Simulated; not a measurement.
**How many bands does the GW gap of Te2Mo (P6_3/mmc) need?**

Aim: see how the G0W0 gap of Te2Mo (P6_3/mmc) on PBE moves with empty bands and screening cutoff, and what each rung costs.

Method: G0W0 on PBE, plane waves, PAW.

## Step 1: Starting point

Symmetry: P6_3/mmc, No. 194, hexagonal system. Conventional cell: a = 3.518 Å, b = 3.518 Å, c = 13.974 Å, α = 90.00°, β = 90.00°, γ = 120.00°. Te has 3 Mo at 2.72 Å nearest. Nearest to Mo lie 6 Te at 2.72 Å. Farther neighbours and most contacts between anions are not listed.

The cell and positions come from the Crystallography Open Database and are kept as given unless a step says otherwise. Spin-orbit coupling is left out unless a step names it.

## Step 2: 392 empty bands, screening to 110 eV

G0W0 replaces the xc potential by the self-energy, built once from these orbitals. Only a window of levels is corrected, while the sums run over the empty bands that the input names. This step takes hard PAW files.

input.yaml

```yaml
crystal:
  lattice:
    - [3.5182, 0.0, 0.0]
    - [-1.7591, 3.0468505756, 0.0]
    - [0.0, 0.0, 13.9736]
  atoms:
    - { symbol: Te, position: [0.3333333333, 0.6666666667, 0.621] }
    - { symbol: Te, position: [0.6666666667, 0.3333333333, 0.121] }
    - { symbol: Te, position: [0.3333333333, 0.6666666667, 0.879] }
    - { symbol: Te, position: [0.6666666667, 0.3333333333, 0.379] }
    - { symbol: Mo, position: [0.3333333333, 0.6666666667, 0.25] }
    - { symbol: Mo, position: [0.6666666667, 0.3333333333, 0.75] }
kpoints:
  mp_grid: { grid: [6, 6, 2] }
hamiltonian:
  xc: pbe
  pseudopotentials: { kind: paw, source: dft }
scf:
  occupations: { method: fixed }
gw:
  n_empty_bands: 392
  ecut_chi: 110.0
  qp_bands: [v2, c2]
  qp_kpoints: band_edges
  screening: { model: contour_deformation }
```

Run with:

```
$ dft run input.yaml --threads 4 --pin off --max-ram 138240MiB --backend cuda --events-out ev --progress --plain --runs-dir out --devices 1 --max-vram 26GiB
```

Numbers of over 12 decimals in the logs are rounded to 6 here.

The log of the run:

```text
GPUs: using 1 of 1 available (devices: 1).
Engine: dft, x86_64-unknown-linux-gnu
Pseudopotentials: kind: paw
Pseudopotential: Te, paw, valence charge 16, recommended cutoff 640 eV (normal), Te.paw
Pseudopotential: Mo, paw, valence charge 14, recommended cutoff 500 eV (normal), Mo.paw
Functional definition: PBE
  parameter kappa = 0.804
  parameter beta = 0.066725
  exchange = pbe_x(kappa = kappa, mu = beta*pi^2/3)
  correlation = pbe_c(beta = beta)
device memory: the entry about to start is reckoned to put 5.6 GiB on a device that reports 70.7 GiB free (of which the cap on the GPU budget leaves the run 26.0 GiB)
GPU FFT provider: cuFFT
GPU libraries: cuBLAS 13.8.2, cuFFT 12.4.0, cuSOLVER 12.3.4
Crystal: 6 atoms, lattice volume = 149.789 Å³
Basis set: ecut = 640 eV, 5559 PW (Γ)
Bands: 56, of which v1, the nominal top of the filled ones, is band 46 counted from 1 (45 counted from 0)
Symmetry: 24 space group operations
Space group: P63/mmc (ITA 194), of the structure as read, at distance tolerance 5.3e-5 Å
k-points: 14 of 72
Non-local potential: Te, projectors of the file, l = 0: 2, l = 1: 2, l = 2: 3, l = 3: 2
Non-local potential: Mo, projectors of the file, l = 0: 3, l = 1: 3, l = 2: 2, l = 3: 2
PAW form: soft (Blöchl's): semilocal exchange-correlation on the pseudo side does not see the compensation charge
PAW one-centre angular grid: Te, 590 points (default); XC on 64 Gauss nodes
PAW one-centre angular grid: Mo, 590 points (default); XC on 64 Gauss nodes
Initial density: superposition of atomic densities (chi_scale 0.1, normalization cell, long waves kept (reshape's long-wave potential 0.01 eV rms))
Initial wavefunctions: pseudopotential atomic-orbital guess
GPU buffer pool allocated for 108000 grid points (all kernels)
GPU transforms: local potential and band sums: pruned to the plane-wave sphere, on 30×30×120
Functional: x = pbe(κ = 0.804, μ = 0.219515), c = pbe(β = 0.066725)
SCF iter   1: F=—  HF=-37846.277984 eV  |F-HF|=—  |Δ(HF+E_count)|=         —  Δρ=5.47e-2  dr2=6.32e0  ethr=3.10e-3  ⟨swp⟩=5.4  Hψ=2591  notcnv=0  defer=79
preconditioner: auto → Resta (q_TF=auto, 2.515 Å⁻¹)  ε∞=6.4  [insulator: Δε(μ)=0.756 eV  Ē_g=7.841 eV  n_scr=52 (ndim 8)  ℏωp=18.2 eV  f_vac=0.008  ε∞_Penn≈6.4]
SCF iter   2: F=—  HF=-37845.188680 eV  |F-HF|=—  |Δ(HF+E_count)|=    1.09e0  Δρ=2.20e-2  dr2=2.76e0  ethr=3.10e-3  ⟨swp⟩=3.1  Hψ=1404  notcnv=0  defer=89
SCF iter   3: F=—  HF=-37844.903514 eV  |F-HF|=—  |Δ(HF+E_count)|=   2.85e-1  Δρ=1.46e-2  dr2=4.36e-1  ethr=3.00e-3  ⟨swp⟩=2.0  Hψ=871  notcnv=0  defer=102
SCF iter   4: F=—  HF=-37844.802138 eV  |F-HF|=—  |Δ(HF+E_count)|=   1.01e-1  Δρ=2.02e-3  dr2=7.46e-3  ethr=4.74e-4  ⟨swp⟩=2.9  Hψ=1089  notcnv=0  defer=107
SCF iter   5: F=—  HF=-37844.803220 eV  |F-HF|=—  |Δ(HF+E_count)|=   1.08e-3  Δρ=7.36e-4  dr2=1.29e-3  ethr=8.11e-6  ⟨swp⟩=3.1  Hψ=1494  notcnv=0  defer=110
SCF iter   6: F=—  HF=-37844.803641 eV  |F-HF|=—  |Δ(HF+E_count)|=   4.22e-4  Δρ=1.74e-4  dr2=1.56e-4  ethr=1.40e-6  ⟨swp⟩=2.0  Hψ=1010  notcnv=0  defer=110
SCF iter   7: F=—  HF=-37844.803710 eV  |F-HF|=—  |Δ(HF+E_count)|=   6.86e-5  Δρ=8.88e-5  dr2=1.29e-5  ethr=1.70e-7  ⟨swp⟩=2.1  Hψ=1028  notcnv=0  defer=107
SCF iter   8: F=—  HF=-37844.803714 eV  |F-HF|=—  |Δ(HF+E_count)|=   4.72e-6  Δρ=1.58e-5  dr2=5.22e-7  ethr=1.40e-8  ⟨swp⟩=2.0  Hψ=1014  notcnv=0  defer=99
SCF iter   9: F=—  HF=-37844.803715 eV  |F-HF|=—  |Δ(HF+E_count)|=   7.20e-7  Δρ=9.11e-6  dr2=1.22e-7  ethr=1.09e-10  ⟨swp⟩=13.2  Hψ=4088  notcnv=0
SCF iter  10: F=-37844.803715 eV  HF=-37844.803715 eV  |F-HF|=1.67e-10  |Δ(HF+E_count)|=   8.37e-9  Δρ=1.11e-6  dr2=1.65e-9  ethr=1.09e-10  ⟨swp⟩=3.0  Hψ=1665  notcnv=0
SCF 1 converged in 10 iterations: F = -37844.803715 eV  dr2 = 1.65e-9
  greatest PAW one-centre occupation: 0.987 electrons in one spin orbital (limit 2), on the Te atom at site 3 (counted from 0), in its partial waves of l = 2
device memory: the entry about to start is reckoned to put 7.0 GiB (of the 7.1 GiB reckoned in all, the device holds 0.1 GiB already) on a device that reports 68.5 GiB free (of which the cap on the GPU budget leaves the run 25.9 GiB)
NSCF: frozen V_eff on 14 k-points
the band table was solved once the SCF had ended and its energy, with any forces and stress, was formed, with the checks that follow a solve (3237 applications of the Hamiltonian). They found nothing against the state; the energy, forces and stress were not computed again (output.eigenvalues in the input reference)
device memory: the entry about to start is reckoned to put 7.1 GiB on a device that reports 68.9 GiB free (of which the cap on the GPU budget leaves the run 26.0 GiB)
NSCF: frozen V_eff on 14 k-points
G₀W₀ screening: q 1/14
[... further progress lines ...]
SCF converged after 10 iterations
Free energy (F): -37844.803715 eV
Harris-Foulkes:  -37844.803715 eV  (|F-HF|=1.67e-10)
Internal energy: -37844.803715 eV  (E = F + TS)
E sigma→0 (E₀):  -37844.803715 eV
Fermi energy:    13.093940 eV
--- Per-component energies (eV) ---
  E_band       = -1086.635905
  E_kinetic    = 3383.815148
  E_local      = -8631.238670  (includes V_loc(G=0)·N_el)
  E_nonlocal   = -1542.573392
  E_hartree    = 3511.019478
  E_xc         = -2334.178983
  E_vxc        = -1362.229806  (∫ρ·V_xc dr)
  E_paw        = -22915.026497  (= ΣΔE_a)
  E_vpaw       = 43.550258  (= ΣTr[D̂ρ^β])
  E_aug_tail   = 0.000816  (compensation charges beyond the density's cutoff)
  E_ewald      = -9316.621616
  E_smearing   = -0.000000  (= −TS)
  E_closure    = 0.000000  (closes the sum)
  Σ components = -37844.803715   (vs F -37844.803715, Δ=0.00e0)
--- Band table (eV; the first three rows and the last of 14) ---
  k-point 0: bands = [... 42 lower, 12.0802, 12.0802, 12.7701, 13.0939, 15.9974, 15.9974, 16.1303, 16.1303, ... 6 higher]
  k-point 1: bands = [... 42 lower, 12.0626, 12.0626, 13.0126, 13.0126, 16.0352, 16.0352, 16.0352, 16.0352, ... 6 higher]
  k-point 2: bands = [... 42 lower, 11.8665, 12.1046, 12.6492, 12.8110, 14.8984, 15.1656, 15.1925, 15.4341, ... 6 higher]
  k-point 13: bands = [... 42 lower, 11.0994, 11.0994, 12.8843, 12.8843, 14.0741, 14.0741, 14.7211, 14.7211, ... 6 higher]
--- G₀W₀: contour deformation, 7 samples at zero and on the imaginary axis and 1 off it, 72 q-points, 392 empty bands' worth ---
  eigenvalues of the whole cell's RPA ε∞ on this k-mesh (on a slab, of 1 + 4πα/V) = 10.6952, 19.7712, 19.7712; static W/v taken at q = 0 is 0.053629
  bands read: the sum over 438 bands ends inside a degenerate multiplet in 1 slot, whose members it reads at an even weight; the widest, k=1: bands 437 to 440 (counted from 1) at 2/4 each
  gw.qp_kpoints: band_edges: 13 of 14 stored k-points solved, in 1 pass; an edge of the gap read off the rows below is read off those points alone
    valence top: of the k-points left out ik 5 came nearest to being solved in a further pass, in band 46 (counted from 1, as in the quasiparticle table): it holds the edge there only if its correction is more favourable than any solved in that band by at least 0.776 eV; those differ by 0.477 eV
    conduction bottom: of the k-points left out ik 5 came nearest to being solved in a further pass, in band 47 (counted from 1, as in the quasiparticle table): it holds the edge there only if its correction is more favourable than any solved in that band by at least 0.479 eV; those differ by 0.299 eV
    ik  band        ε_KS         Σx   Σc(E_QP)       V_xc       Z   E_QP_lin       E_QP  E_QP is
     0    45     12.7701   -16.2160     1.1265   -14.6944  0.7661    12.3719    12.3750  root
     0    46     13.0939   -18.8278     0.3622   -18.5227  0.7253    13.1510    13.1510  root
     0    47     15.9974   -12.6040    -4.0474   -16.8032  0.7297    16.1499    16.1492  root
     0    48     15.9974   -12.6040    -4.0474   -16.8032  0.7297    16.1499    16.1492  root
     1    45     13.0126   -18.2127     0.5601   -17.6107  0.7341    12.9707    12.9707  root
     1    46     13.0126   -18.2127     0.5601   -17.6107  0.7341    12.9707    12.9707  root
     1    47     16.0352   -12.5779    -4.0733   -16.7943  0.7275    16.1790    16.1784  root
     1    48     16.0352   -12.5779    -4.0733   -16.7943  0.7275    16.1790    16.1784  root
     2    45     12.6492   -18.6373     0.6721   -17.9977  0.7228    12.6816    12.6816  root
     2    46     12.8110   -16.2920     1.0553   -14.8651  0.7666    12.4368    12.4394  root
     2    47     14.8984   -13.0667    -3.9770   -17.2358  0.7279    15.0916    15.0904  root
     2    48     15.1656   -13.5299    -4.0336   -17.8544  0.7405    15.4589    15.4565  root
     3    45     12.6952   -17.8967     0.7888   -17.0162  0.7364    12.6034    12.6036  root
     3    46     12.6952   -17.8967     0.7888   -17.0162  0.7364    12.6034    12.6036  root
     3    47     15.0543   -13.2809    -4.0115   -17.5074  0.7277    15.2709    15.2694  root
     3    48     15.0543   -13.2809    -4.0115   -17.5074  0.7277    15.2709    15.2694  root
     4    45     12.1937   -17.8877     1.1959   -16.5515  0.7312    12.0529    12.0534  root
     4    46     12.3395   -18.2387     1.0578   -17.0888  0.7308    12.2474    12.2475  root
     4    47     14.2134   -14.0352    -3.9757   -18.3227  0.7205    14.5275    14.5252  root
     4    48     14.5903   -14.3774    -3.8775   -18.5352  0.7183    14.8729    14.8707  root
     6    45     12.4919   -16.5331     1.0898   -15.1431  0.7543    12.1898    12.1917  root
     6    46     12.7811   -16.9971     0.9374   -15.8045  0.7560    12.5248    12.5260  root
     6    47     14.3620   -16.0711    -4.1286   -20.6422  0.7009    14.8101    14.8044  root
     6    48     14.4208   -15.8022    -4.1671   -20.3911  0.7020    14.8479    14.8425  root
[...]
12    45     12.7882   -17.8470     0.3819   -17.5290  0.7170    12.8521    12.8522  root
    12    46     13.0275   -18.5645     0.2140   -18.4559  0.7168    13.1329    13.1331  root
    12    47     14.0672   -15.3402    -3.9278   -19.6442  0.7095    14.4467    14.4434  root
    12    48     14.0672   -15.3402    -3.9278   -19.6442  0.7095    14.4467    14.4434  root
    13    45     12.8843   -18.0638     0.2936   -17.8509  0.7175    12.9648    12.9650  root
    13    46     12.8843   -18.0638     0.2936   -17.8509  0.7175    12.9648    12.9650  root
    13    47     14.0741   -15.3351    -3.9312   -19.6410  0.7096    14.4521    14.4488  root
    13    48     14.0741   -15.3351    -3.9312   -19.6410  0.7096    14.4521    14.4488  root
```

Run time: 45 s. Hardware: 1 × NVIDIA H100 80GB HBM3 (shared by 3 runs) with 4 threads of AMD EPYC 7R13 (Zen 3), shared host; peak memory 2.2 GiB; 47 s of CPU time.

In the SCF lines HF is the Harris–Foulkes energy and dr2 the Hartree energy of the density residual, in eV; the loop may stop once dr2 is under the threshold and the program's other checks hold. Hψ counts applications of the Hamiltonian.

This step gave:

| Property | Result |
| --- | --- |
| bands summed | 438 |
| RPA ε∞ on this mesh (eigenvalues) | 10.70, 19.77, 19.77 |
| plane waves in the screening matrix | 353 |
| q-points in the mesh | 72 |
| G0W0 gap on the mesh | 0.9875 eV |
| k of the valence top | 0, 0, 0 |
| k of the conduction bottom | 0.1667, 0.1667, 0 |
| starting gap on the mesh | 0.8261 eV |
| Z at the valence top | 0.7253 |
| Z at the conduction bottom | 0.7379 |
| least direct G0W0 gap on the computed points | 1.310 eV |

The gap on the mesh goes from 0.83 eV to 0.99 eV, a correction of +0.16 eV. Between the two edge states, bare exchange in place of the xc potential would open the gap by 4.04 eV, and correlation takes back 3.88 eV.

## Step 3: 890 empty bands, screening to 190 eV

Bands and screening cutoff are moved together, since each hides the error of the other.

input.yaml: that of step 2 with these lines changed.

```diff
@@ -20,4 +20,4 @@
 gw:
-  n_empty_bands: 392
-  ecut_chi: 110.0
+  n_empty_bands: 890
+  ecut_chi: 190.0
   qp_bands: [v2, c2]
```

The log of the run:

```text
GPUs: using 1 of 1 available (devices: 1).
[...]
GPU FFT provider: cuFFT
GPU libraries: cuBLAS 13.8.2, cuFFT 12.4.0, cuSOLVER 12.3.4
Crystal: 6 atoms, lattice volume = 149.789 Å³
Basis set: ecut = 640 eV, 5559 PW (Γ)
Bands: 56, of which v1, the nominal top of the filled ones, is band 46 counted from 1 (45 counted from 0)
Symmetry: 24 space group operations
[...]
k-points: 14 of 72
[...]
GPU buffer pool allocated for 108000 grid points (all kernels)
[...]
SCF iter   1: F=—  HF=-37846.277984 eV  |F-HF|=—  |Δ(HF+E_count)|=         —  Δρ=5.47e-2  dr2=6.32e0  ethr=3.10e-3  ⟨swp⟩=5.4  Hψ=2591  notcnv=0  defer=79
[...]
SCF iter  10: F=-37844.803715 eV  HF=-37844.803715 eV  |F-HF|=1.67e-10  |Δ(HF+E_count)|=   8.37e-9  Δρ=1.11e-6  dr2=1.65e-9  ethr=1.09e-10  ⟨swp⟩=3.0  Hψ=1665  notcnv=0
SCF 1 converged in 10 iterations: F = -37844.803715 eV  dr2 = 1.65e-9
[...]
NSCF: frozen V_eff on 14 k-points
[...]
G₀W₀ screening: q 1/14
[... further progress lines ...]
SCF converged after 10 iterations
Free energy (F): -37844.803715 eV
[...]
Internal energy: -37844.803715 eV  (E = F + TS)
E sigma→0 (E₀):  -37844.803715 eV
Fermi energy:    13.093940 eV
[...]
--- Band table (eV; the first three rows and the last of 14) ---
  k-point 0: bands = [... 42 lower, 12.0802, 12.0802, 12.7701, 13.0939, 15.9974, 15.9974, 16.1303, 16.1303, ... 6 higher]
  k-point 1: bands = [... 42 lower, 12.0626, 12.0626, 13.0126, 13.0126, 16.0352, 16.0352, 16.0352, 16.0352, ... 6 higher]
  k-point 2: bands = [... 42 lower, 11.8665, 12.1046, 12.6492, 12.8110, 14.8984, 15.1656, 15.1925, 15.4341, ... 6 higher]
  k-point 13: bands = [... 42 lower, 11.0994, 11.0994, 12.8843, 12.8843, 14.0741, 14.0741, 14.7211, 14.7211, ... 6 higher]
[...]
0    45     12.7701   -16.2160     0.9327   -14.6944  0.7657    12.1736    12.1814  root
     0    46     13.0939   -18.8278     0.1419   -18.5227  0.7214    12.9304    12.9307  root
     0    47     15.9974   -12.6040    -4.2620   -16.8032  0.7289    15.9346    15.9345  root
     0    48     15.9974   -12.6040    -4.2620   -16.8032  0.7289    15.9346    15.9345  root
     1    45     13.0126   -18.2127     0.3469   -17.6107  0.7309    12.7565    12.7575  root
     1    46     13.0126   -18.2127     0.3469   -17.6107  0.7309    12.7565    12.7575  root
     1    47     16.0352   -12.5779    -4.2882   -16.7943  0.7260    15.9637    15.9634  root
     1    48     16.0352   -12.5779    -4.2882   -16.7943  0.7260    15.9637    15.9634  root
[...]
13    45     12.8843   -18.0638     0.0960   -17.8509  0.7141    12.7671    12.7673  root
    13    46     12.8843   -18.0638     0.0960   -17.8509  0.7141    12.7671    12.7673  root
    13    47     14.0741   -15.3351    -4.1462   -19.6410  0.7044    14.2344    14.2338  root
    13    48     14.0741   -15.3351    -4.1462   -19.6410  0.7044    14.2344    14.2338  root
```

Wall time 1.8 min (1 × NVIDIA H100 80GB HBM3 (shared by 3 runs) with 4 threads); peak memory 4.4 GiB.

This step gave:

```yaml
bands_summed: 936
rpa_eps_infinity_on_this_mesh_eigenvalues: 10.65, 19.54, 19.54
plane_waves_in_the_screening_matrix: 847
q_points_in_the_mesh: 72
g0w0_gap_on_the_mesh: 1.017 eV
k_of_the_valence_top: 0, 0, 0
k_of_the_conduction_bottom: 0.1667, 0.1667, 0
starting_gap_on_the_mesh: 0.8261 eV
z_at_the_valence_top: 0.7214
z_at_the_conduction_bottom: 0.7350
least_direct_g0w0_gap_on_the_computed_points: 1.305 eV
```

Against the run with 6×6×2 mesh, 392 empty bands, screening to 110 eV, hard PAW files, the gap moves by +0.03 eV.

## Step 4: 1509 empty bands, screening to 270 eV

input.yaml: that of step 3 with these lines changed.

```diff
@@ -20,4 +20,4 @@
 gw:
-  n_empty_bands: 890
-  ecut_chi: 190.0
+  n_empty_bands: 1509
+  ecut_chi: 270.0
   qp_bands: [v2, c2]
```

The log of the run:

```text
GPUs: using 1 of 1 available (devices: 1).
[...]
GPU FFT provider: cuFFT
GPU libraries: cuBLAS 13.8.2, cuFFT 12.4.0, cuSOLVER 12.3.4
Crystal: 6 atoms, lattice volume = 149.789 Å³
Basis set: ecut = 640 eV, 5559 PW (Γ)
Bands: 56, of which v1, the nominal top of the filled ones, is band 46 counted from 1 (45 counted from 0)
Symmetry: 24 space group operations
[...]
k-points: 14 of 72
[...]
1    48     16.0352   -12.5779    -4.3727   -16.7943  0.7260    15.8798    15.8790  root
[...]
13    45     12.8843   -18.0638     0.0037   -17.8509  0.7128    12.6743    12.6750  root
    13    46     12.8843   -18.0638     0.0037   -17.8509  0.7128    12.6743    12.6750  root
    13    47     14.0741   -15.3351    -4.2515   -19.6410  0.7023    14.1285    14.1284  root
    13    48     14.0741   -15.3351    -4.2515   -19.6410  0.7023    14.1285    14.1284  root
[key lines of the parts left out:]
SCF converged after 10 iterations
Free energy (F): -37844.803715 eV
Fermi energy:    13.093940 eV
```

The job ended after 3.4 min (1 × NVIDIA H100 80GB HBM3 (shared by 3 runs) with 4 threads; peak memory 8.7 GiB).

Numbers from this step:

| Item | Value |
| --- | --- |
| bands summed | 1555 |
| RPA ε∞ on this mesh (eigenvalues) | 10.64, 19.46, 19.46 |
| plane waves in the screening matrix | 1513 |
| G0W0 gap on the mesh | 1.029 eV |
| k of the valence top | 0, 0, 0 |
| k of the conduction bottom | 0.1667, 0.1667, 0 |
| starting gap on the mesh | 0.8261 eV |
| least direct G0W0 gap on the computed points | 1.297 eV |

Against the run with 6×6×2 mesh, 890 empty bands, screening to 190 eV, hard PAW files, the gap moves by +0.013 eV.

[end of part 1 of 2]

[Paths, hosts, dates, memory and timing lines, banners, echoed tables and standing remarks are left out of the program output.]

[Logs are printed without paths, hosts, clocks, repeated set-up lines and the standing remarks that a program may print on its own settings, such as how far it seeks lower states.]

[Runs of the session that timed out or met a known fault of the program may be left out.]

[Cells called generated may have been cut or substituted from an entry of the Crystallography Open Database or the Materials Project.]

[Hosts, paths, dates, database ids (printed as entryN), source tags and the programs' standing remarks are cut or masked in the printed files.]
